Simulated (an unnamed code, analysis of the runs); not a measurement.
# Scatterers in a linear Cu chain, part 2 of 3

Which defect blocks the current most, and in which spin?

unnamed code; DFT PBEsol, plane waves, PAW; relaxation of a chain's period (the session's first sound run).

So far, conductance of the junction (G₀): step 5 (transmission between the leads, 13 atoms, spin collinear) 0.702. Also absolute moment (μB): step 4 (relaxation of the scattering region, 13 atoms, spin …) 10.6; step 5 10.6.

### Step 6. Landauer integrals, 13 atoms

This step: Landauer integrals over the computed T(E), interpolated linearly between its energies (analysis of the runs above).

Conductance and thermopower are moments of T(E) over the thermal window; sliding the window along E stands for a gate that leaves T(E) rigid.

This step gave:

```
conductance at 300 K, interpolated from T(E) : 0.7109 G₀
thermopower at 300 K                         : 17.41 μV/K
Lorenz number over L0                        : 1.115
spin polarisation of the transmission        : 46.63 %
```

T(E) held rigid; rough near sharp steps of T(E). Conductance at 300 K against shift of the leads' level:

```csv
shift of the leads' level (eV),conductance at 300 K (G₀)
-1.65,0.349
-1.55,0.347
-1.45,0.405
-1.40,0.300
-1.30,0.198
-1.20,0.573
-1.10,0.843
-1.05,0.801
-0.95,0.730
-0.85,0.726
-0.75,0.813
-0.65,1.02
-0.60,1.18
-0.50,1.54
-0.40,1.63
-0.30,1.50
-0.20,1.35
-0.15,1.21
-0.05,0.834
0.05,0.665
0.15,0.665
0.20,0.673
0.30,0.691
0.40,0.713
0.50,0.739
0.60,0.766
0.65,0.780
0.75,0.807
0.85,0.832
0.95,0.855
1.05,0.875
1.10,0.885
1.20,0.902
1.30,0.917
1.40,0.930
1.45,0.936
1.55,0.947
1.65,0.956
```

T(E) held rigid; rough near sharp steps of T(E). The thermopower at 300 K by shift of the leads' level:

```csv
shift of the leads' level (eV),thermopower at 300 K (μV/K)
-1.65,6.33
-1.55,-8.19
-1.45,12.9
-1.40,57.9
-1.30,-48.0
-1.20,-68.8
-1.10,2.17
-1.05,7.15
-0.95,4.23
-0.85,-4.06
-0.75,-12.6
-0.65,-20.2
-0.60,-21.8
-0.50,-12.5
-0.40,2.43
-0.30,8.08
-0.20,10.3
-0.15,21.6
-0.05,26.0
0.05,5.17
0.15,-1.25
0.20,-1.71
0.30,-2.18
0.40,-2.48
0.50,-2.62
0.60,-2.61
0.65,-2.56
0.75,-2.38
0.85,-2.13
0.95,-1.87
1.05,-1.61
1.10,-1.50
1.20,-1.30
1.30,-1.13
1.40,-0.983
1.45,-0.917
1.55,-0.791
1.65,-0.661
```

The two levels move by half the bias each and T(E) is held rigid. The current from the zero-bias T(E) by bias:

```csv
bias (V),current from the zero-bias T(E) (μA)
0.000,0
0.100,5.61
0.200,11.7
0.300,18.6
0.400,26.2
0.500,34.1
0.600,42.4
0.700,51.1
0.800,60.1
0.900,69.2
1.000,78.2
1.100,86.7
1.200,94.6
1.300,102
1.400,109
1.500,115
1.600,121
1.700,127
1.800,133
1.900,139
2.000,146
```

By hand, Mott's formula: S = −(π²k²T/3e) d ln T/dE, and π²k²T/3e = 7.33 μV/K × eV at 300 K. The computed T is 1.83 at -0.075 eV and 1.31 at +0.065 eV (both spins added), so d ln T/dE ≈ -2.40 per eV and S ≈ 17.6 μV/K, against 17.4 from the integrals.

The thermopower is 17.4 μV/K. The Lorenz ratio is 1.12, where the Wiedemann-Franz law gives 1. Moving the level by up to 0.1 eV either way gives 0.12 to 27 μV/K.

### Step 7. Relaxing the junction, 13 atoms, spin none

This step: DFT PBEsol, plane waves, PAW; relaxation of a junction in a chain, ends held (unnamed code).

System of this step: linear Cu chain, one Cu replaced by Tl. The cell holds 13 atoms: 12 Cu and 1 Tl. Its edges and angles: a = 7.500 Å, b = 7.500 Å, c = 29.553 Å, α = 90.0°, β = 90.0°, γ = 90.0°. Regions: held atoms, 7 atoms (7 Cu); free atoms, 6 atoms (5 Cu and 1 Tl). Vacuum lies along a and b. The structure's axis is c.

6 atoms at the defect are free to relax, while 7 stay where the perfect chain has them, so that the ends still repeat as a lead.

input.yaml

```yaml
crystal:
  lattice:
    - [7.5, 0.0, 0.0]
    - [0.0, 7.5, 0.0]
    - [0.0, 0.0, 29.5527990335]
  atoms:
    - { symbol: Cu, position: [0.5, 0.5, 0.0] }
    - { symbol: Cu, position: [0.5, 0.5, 0.076313998] }
    - { symbol: Cu, position: [0.5, 0.5, 0.152627995] }
    - { symbol: Cu, position: [0.5, 0.5, 0.228941993] }
    - { symbol: Cu, position: [0.5, 0.5, 0.30525599] }
    - { symbol: Cu, position: [0.5, 0.5, 0.381569988] }
    - { symbol: Tl, position: [0.5, 0.5, 0.461843001] }
    - { symbol: Cu, position: [0.5, 0.5, 0.542116015] }
    - { symbol: Cu, position: [0.5, 0.5, 0.618430012] }
    - { symbol: Cu, position: [0.5, 0.5, 0.69474401] }
    - { symbol: Cu, position: [0.5, 0.5, 0.771058007] }
    - { symbol: Cu, position: [0.5, 0.5, 0.847372005] }
    - { symbol: Cu, position: [0.5, 0.5, 0.923686002] }
kpoints:
  mp_grid: { grid: [1, 1, 3] }
scf:
  occupations: { method: fermi_dirac, width: 0.05 }
hamiltonian:
  xc: pbesol
relax:
  constraints: [{ sites: [0, 1, 2, 3, 10, 11, 12] }]
  f_tol: 0.03
  max_steps: 40
```

Run with:

```sh
$ dft run input.yaml --threads 4 --pin off --max-ram 8192MiB --backend cpu --events-out ev --progress --plain --runs-dir out
```

Elapsed: 29 s, on 4 threads of Intel Xeon Platinum 8375C at 2.90GHz (Ice Lake), shared host; peak memory 2.3 GiB.

The steps of the relaxation:

```
step  energy less that of the first step (eV)  largest force component (eV/Å)
   1                                   0.0000                          0.7872
   2                                  -0.0499                          0.2375
   3                                  -0.0554                          0.0160
   4                                  -0.0554                          0.0159
```

The atoms that moved most (Å):

| atom | dx | dy | dz | length |
| --- | --- | --- | --- | --- |
| Cu8 | 0.000 | 0.000 | 0.086 | 0.086 |
| Cu9 | 0.000 | 0.000 | 0.059 | 0.059 |
| Cu6 | 0.000 | 0.000 | -0.055 | 0.055 |
| Cu10 | 0.000 | 0.000 | 0.033 | 0.033 |
| Cu5 | 0.000 | 0.000 | -0.027 | 0.027 |
| Tl7 | 0.000 | 0.000 | 0.016 | 0.016 |

Numbers from this step:

```
energy at zero smearing : -90332.1286 eV
```

The largest force component on a free atom ends at 0.016 eV/Å, under the limit of 0.03. Tl ends nearest to Cu at 2.44 Å and Cu at 2.44 Å.

### Step 8. Transmission between the leads, 13 atoms, spin none

This step: DFT PBEsol, plane waves, PAW; transmission of a junction in a chain (unnamed code).

The transmission is computed for this geometry, without spin, unlike the transmission run before.

input.yaml

```yaml
crystal:
  lattice:
    - [7.5, 0.0, 0.0]
    - [0.0, 7.5, 0.0]
    - [0.0, 0.0, 29.5527990335]
  atoms:
    - { symbol: Cu, position: [0.5, 0.5, 2.0e-10] }
    - { symbol: Cu, position: [0.5, 0.5, 0.0763139977] }
    - { symbol: Cu, position: [0.5, 0.5, 0.1526279952] }
    - { symbol: Cu, position: [0.5, 0.5, 0.2289419927] }
    - { symbol: Cu, position: [0.5, 0.5, 0.304337] }
    - { symbol: Cu, position: [0.5, 0.5, 0.3797217356] }
    - { symbol: Tl, position: [0.5, 0.5, 0.4623746024] }
    - { symbol: Cu, position: [0.5, 0.5, 0.5450385947] }
    - { symbol: Cu, position: [0.5, 0.5, 0.6204250455] }
    - { symbol: Cu, position: [0.5, 0.5, 0.695848224] }
    - { symbol: Cu, position: [0.5, 0.5, 0.7710580072] }
    - { symbol: Cu, position: [0.5, 0.5, 0.8473720047] }
    - { symbol: Cu, position: [0.5, 0.5, 0.9236860022] }
kpoints:
  mp_grid: { grid: [1, 1, 5] }
scf:
  occupations: { method: fermi_dirac, width: 0.05 }
hamiltonian:
  xc: pbesol
output:
  transmission:
    e_range: [-2, 2]
    de: 0.035
    kmesh: [1, 1]
    reduced_basis: true
    leads: [[12, 0]]
  dos: { projected: true, e_range: [-4, 3] }
  write_potential: true
  write_density: true
  volumetric_format: npy
```

Wall time 49 s (4 threads); peak memory 3.3 GiB; 3 min of CPU time.

Numbers from this step:

```yaml
energy_at_zero_smearing: -90332.1243 eV
transmission_at_the_energy_nearest_the_fermi_level_one_spin: 0.9824
step_of_the_lead_s_hamiltonian: 5 meV
conductance_of_the_junction: 0.9828 G₀
```

The transmission, one spin by energy, zero at the Fermi level:

energy (eV), transmission, one spin and a bar from the least value:
```
    -2.00       0.83 ######################
    -1.90       0.76 ####################
    -1.79       0.74 ###################
    -1.69       0.63 ################
    -1.58       0.39 ########
    -1.48       0.15 
    -1.37       0.14 
    -1.23       0.59 ##############
    -1.12       1.04 #############################
    -1.02       1.08 ##############################
    -0.98       1.08 ##############################
    -0.92       1.08 ##############################
    -0.81       1.06 #############################
    -0.70       1.04 #############################
    -0.60       1.03 ############################
    -0.49       1.03 ############################
    -0.39       1.03 ############################
    -0.28       1.02 ############################
    -0.18       1.02 ############################
    -0.07       0.98 ###########################
    -0.01       0.98 ###########################
     0.07       0.98 ###########################
     0.17       0.98 ###########################
     0.28       0.97 ##########################
     0.38       0.96 ##########################
     0.48       0.95 ##########################
     0.59       0.94 ##########################
     0.69       0.93 #########################
     0.80       0.92 #########################
     0.91       0.91 #########################
     1.01       0.90 ########################
     1.11       0.89 ########################
     1.22       0.87 #######################
     1.36       0.85 #######################
     1.47       0.84 ######################
     1.57       0.83 ######################
     1.68       0.81 #####################
     1.78       0.79 #####################
     1.89       0.77 ####################
     1.99       0.75 ####################
```

Table of open channels of the lead, one spin by energy, zero at the Fermi level:

```csv
energy (eV),"open channels of the lead, one spin"
-2.000,1
-1.790,3
-1.615,3
-1.405,3
-1.195,3
-0.985,4
-0.810,6
-0.600,6
-0.390,4
-0.215,4
-0.005,1
0.205,1
0.415,1
0.590,1
0.800,1
1.010,1
1.185,1
1.395,1
1.605,1
1.815,1
```

Projected DOS an atom over height of the atomic layer and energy from the Fermi level. Layers: Cu Cu Cu Cu Cu Cu Tl Cu Cu Cu Cu Cu Cu (hydrogen named only where alone); broadened by a Gaussian of 0.15 eV, since few k-points sample the long cell.

Ten even steps from '_' (0.0 states/eV) to '@' (12.5 states/eV), each cell a mean:
```
____________++____________
____________==____________
__________________________
__________________________
__________________________
__________________________
::::--::..______..::--::::
====++++==______--++======
########%%______%%****####
******++%%..__..%%********
------::--::__::----------
..::..::::@@__@@::::..::..
::::::::..**__**__::::::::
::::......--__--....::::::
________..==__==..________
__________..__..__________
__________________________
__________________________
__________________________
__________________________
__________________________
__________________________
```
Columns: height of the atomic layer (Å) from 5.9e-9 to 27.3; rows upwards: energy from the Fermi level (eV) from -3.98 to 1.47.

The conductance is 0.983 G₀, with 1 channel a spin open in the lead. The lead's Hamiltonian steps by 5.0 meV, which the program lets pass, though it counts in the error estimate.

### Step 9. Conductance and thermopower from T(E), 13 atoms

This step: Landauer integrals over the computed T(E), interpolated linearly between its energies (analysis of the runs above).

Numbers from this step:

* conductance at 300 K, interpolated from T(E): 0.9827 G₀
* thermopower at 300 K: 0.3858 μV/K
* Lorenz number over L0: 1.003

T(E) held rigid; rough near sharp steps of T(E). Table of conductance at 300 K by shift of the leads' level:

```
shift of the leads' level (eV)  conductance at 300 K (G₀)
                          -1.6                      0.438
                          -1.4                      0.144
                          -1.2                      0.766
                          -1.0                       1.08
                          -0.8                       1.05
                          -0.6                       1.03
                          -0.4                       1.03
                          -0.2                       1.02
                           0.0                      0.983
                           0.2                      0.975
                           0.4                      0.961
                           0.6                      0.943
                           0.8                      0.922
                           1.0                      0.900
                           1.2                      0.876
                           1.4                      0.849
                           1.6                      0.821
```

T(E) held rigid; rough near sharp steps of T(E). Table of thermopower at 300 K by shift of the leads' level:

| shift of the leads' level (eV) | thermopower at 300 K (μV/K) |
| --- | --- |
| -1.65 | 27.4 |
| -1.55 | 51.5 |
| -1.45 | 34.2 |
| -1.40 | -28.1 |
| -1.30 | -69.9 |
| -1.20 | -42.9 |
| -1.10 | -6.68 |
| -1.05 | -2.67 |
| -0.95 | 0.208 |
| -0.85 | 1.25 |
| -0.75 | 1.02 |
| -0.65 | 0.550 |
| -0.60 | 0.371 |
| -0.50 | 0.178 |
| -0.40 | 0.127 |
| -0.30 | 0.147 |
| -0.20 | 0.744 |
| -0.15 | 1.55 |
| -0.05 | 1.15 |
| 0.05 | 0.240 |
| 0.15 | 0.354 |
| 0.20 | 0.420 |
| 0.30 | 0.534 |
| 0.40 | 0.625 |
| 0.50 | 0.700 |
| 0.60 | 0.761 |
| 0.65 | 0.788 |
| 0.75 | 0.836 |
| 0.85 | 0.879 |
| 0.95 | 0.921 |
| 1.05 | 0.966 |
| 1.10 | 0.991 |
| 1.20 | 1.05 |
| 1.30 | 1.11 |
| 1.40 | 1.18 |
| 1.45 | 1.22 |
| 1.55 | 1.31 |
| 1.65 | 1.41 |

The two levels move by half the bias each and T(E) is held rigid. Table of current from the zero-bias T(E) by bias:

```csv
bias (V),current from the zero-bias T(E) (μA)
0.000,0
0.100,7.62
0.200,15.3
0.300,22.9
0.400,30.7
0.500,38.4
0.600,46.1
0.700,53.8
0.800,61.5
0.900,69.2
1.000,76.9
1.100,84.6
1.200,92.2
1.300,99.9
1.400,108
1.500,115
1.600,123
1.700,130
1.800,138
1.900,146
2.000,154
```

The thermopower is 0.386 μV/K. The Lorenz ratio is 1.00, where the Wiedemann-Franz law gives 1. Moving the level by up to 0.1 eV either way gives 0.24 to 2.0 μV/K.

### Step 10. Relaxing the junction, 14 atoms, spin collinear

This step: DFT PBEsol, plane waves, PAW; relaxation of a junction in a chain, ends held (unnamed code).

System of this step: linear Cu chain, N set into the chain. The cell holds 14 atoms: 13 Cu and 1 N. Its edges and angles: a = 7.500 Å, b = 7.500 Å, c = 30.721 Å, α = 90.0°, β = 90.0°, γ = 90.0°. Regions: held atoms, 7 atoms (7 Cu); free atoms, 7 atoms (6 Cu and 1 N). Vacuum lies along a and b. The structure's axis is c.

7 atoms at the defect are free to relax, while 7 stay where the perfect chain has them, so that the ends still repeat as a lead.

input.yaml

```yaml
crystal:
  lattice:
    - [7.5, 0.0, 0.0]
    - [0.0, 7.5, 0.0]
    - [0.0, 0.0, 30.7205990335]
  atoms:
    - { symbol: Cu, position: [0.5, 0.5, 0.0] }
    - { symbol: Cu, position: [0.5, 0.5, 0.073413029] }
    - { symbol: Cu, position: [0.5, 0.5, 0.146826058] }
    - { symbol: Cu, position: [0.5, 0.5, 0.220239088] }
    - { symbol: Cu, position: [0.5, 0.5, 0.293652117] }
    - { symbol: Cu, position: [0.5, 0.5, 0.367065146] }
    - { symbol: Cu, position: [0.5, 0.5, 0.440478175] }
    - { symbol: Cu, position: [0.5, 0.5, 0.559521825] }
    - { symbol: Cu, position: [0.5, 0.5, 0.632934854] }
    - { symbol: Cu, position: [0.5, 0.5, 0.706347883] }
    - { symbol: Cu, position: [0.5, 0.5, 0.779760912] }
    - { symbol: Cu, position: [0.5, 0.5, 0.853173942] }
    - { symbol: Cu, position: [0.5, 0.5, 0.926586971] }
    - { symbol: "N", position: [0.5, 0.5, 0.503253644], spin: 0.3 }
magnetization:
  spin_polarized: true
kpoints:
  mp_grid: { grid: [1, 1, 2] }
scf:
  occupations: { method: fermi_dirac, width: 0.05 }
hamiltonian:
  xc: pbesol
relax:
  constraints: [{ sites: [0, 1, 2, 3, 10, 11, 12] }]
  f_tol: 0.03
  max_steps: 40
```

It took 72 s on 4 threads; peak memory 4.1 GiB; 4.5 min of CPU time.

Relaxation path:

```
step  energy less that of the first step (eV)  largest force component (eV/Å)
   1                                   0.0000                          2.3258
   2                                  -0.1687                          1.7948
   3                                  -0.2965                          0.0173
   4                                  -0.2966                          0.0187
```

The run keeps the 8 symmetry operations that it works with, so distortions that break them were not tested.

The atoms that moved most (Å):

| atom | dx | dy | dz | length |
| --- | --- | --- | --- | --- |
| Cu7 | 0.000 | 0.000 | 0.105 | 0.105 |
| Cu8 | 0.000 | 0.000 | -0.104 | 0.104 |
| N14 | 0.000 | 0.000 | -0.100 | 0.100 |
| Cu6 | 0.000 | 0.000 | 0.068 | 0.068 |
| Cu9 | 0.000 | 0.000 | -0.067 | 0.067 |
| Cu5 | 0.000 | 0.000 | 0.025 | 0.025 |
| Cu10 | 0.000 | 0.000 | -0.025 | 0.025 |

Numbers from this step:

- energy at zero smearing: -85999.7573 eV
- total moment: 1.753 μB
- absolute moment: 2.538 μB

Site moment by atom:

| atom | site moment (μB) |
| --- | --- |
| Cu1 | -0.039 |
| Cu2 | -0.041 |
| Cu3 | -0.040 |
| Cu4 | -0.038 |
| Cu5 | -0.022 |
| Cu6 | 0.039 |
| Cu7 | 0.279 |
| Cu8 | 0.279 |
| Cu9 | 0.039 |
| Cu10 | -0.022 |
| Cu11 | -0.038 |
| Cu12 | -0.040 |
| Cu13 | -0.041 |
| N14 | 0.809 |

The largest force component on a free atom ends at 0.019 eV/Å, under the limit of 0.03. N ends nearest to Cu at 1.72 Å and Cu at 1.72 Å; its sphere holds +0.81 μB.

(Continued in part 3 of 3.)

[Logs are printed without paths, hosts, clocks, repeated set-up lines and the standing remarks that a program may print on its own settings, such as how far it seeks lower states.]

[Hosts, paths, dates, database ids (printed as entryN), source tags and the programs' standing remarks are cut or masked in the printed files.]
